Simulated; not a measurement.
# Calculated records

Simulated STM of Ir(221). The cell holds 15 atoms: 15 Ir. Its edges and angles: a = 2.715 Å, b = 8.146 Å, c = 25.960 Å, α = 90.0°, β = 90.0°, γ = 90.0°. Vacuum lies along c. The calculation used plane-wave DFT, LDA, built-in PAW; Tersoff-Hamann images (and 2 further levels or steps), with cutoff 420 eV, 22×8×1 k-mesh, Fermi-Dirac occupations, smearing width 0.05 eV, surface Ir(221), biases (-0.2, -0.7, -1.5, 0.2, 0.7, 1.5) V, heights (3, 4.5) Å in one of its runs. The work function is 5.54 eV. The filled states, sample bias -0.2 V, setpoint the mean density at 3 Å are corrugation 1.5 Å, highest over Ir and the filled states, sample bias -0.2 V, setpoint the mean density at 4.5 Å are corrugation 1.1 Å, highest over Ir. The filled states, sample bias -0.7 V, setpoint the mean density at 3 Å are corrugation 1.3 Å, highest over Ir. The filled states, sample bias -0.7 V, setpoint the mean density at 4.5 Å are corrugation 1.00 Å, highest over Ir and the filled states, sample bias -1.5 V, setpoint the mean density at 3 Å are corrugation 1.2 Å, highest over Ir. The filled states, sample bias -1.5 V, setpoint the mean density at 4.5 Å are corrugation 0.93 Å, highest over Ir, the empty states, sample bias +0.2 V, setpoint the mean density at 3 Å are corrugation 1.3 Å, highest over Ir and the empty states, sample bias +0.2 V, setpoint the mean density at 4.5 Å are corrugation 1.1 Å, highest over Ir. The empty states, sample bias +0.7 V, setpoint the mean density at 3 Å are corrugation 1.3 Å, highest over Ir and the empty states, sample bias +0.7 V, setpoint the mean density at 4.5 Å are corrugation 0.98 Å, highest over Ir. The empty states, sample bias +1.5 V, setpoint the mean density at 3 Å are corrugation 1.3 Å, highest over Ir. The empty states, sample bias +1.5 V, setpoint the mean density at 4.5 Å are corrugation 1.0 Å, highest over Ir. It took 4 runs, 16 min in all on 4 threads of Arm Neoverse V2, shared host (the runs of this entry). The bright spots lie over Ir in the filled states and over Ir in the empty states, with corrugations from 0.93 to 1.5 Å. Between 3 and 5 Å the density falls as exp(−2κz) with κ from 1.19 to 1.34 Å⁻¹, so the current drops by a factor of 11 to 15 per ångström. The program's warnings: xc potential rough in thin density. The in-plane cell was held at the value typed in, not relaxed. Spin-orbit coupling is left out, which matters for the bands of elements this heavy.

[Hosts, paths, dates, database ids (printed as entryN), source tags and the programs' standing remarks are cut or masked in the printed files.]
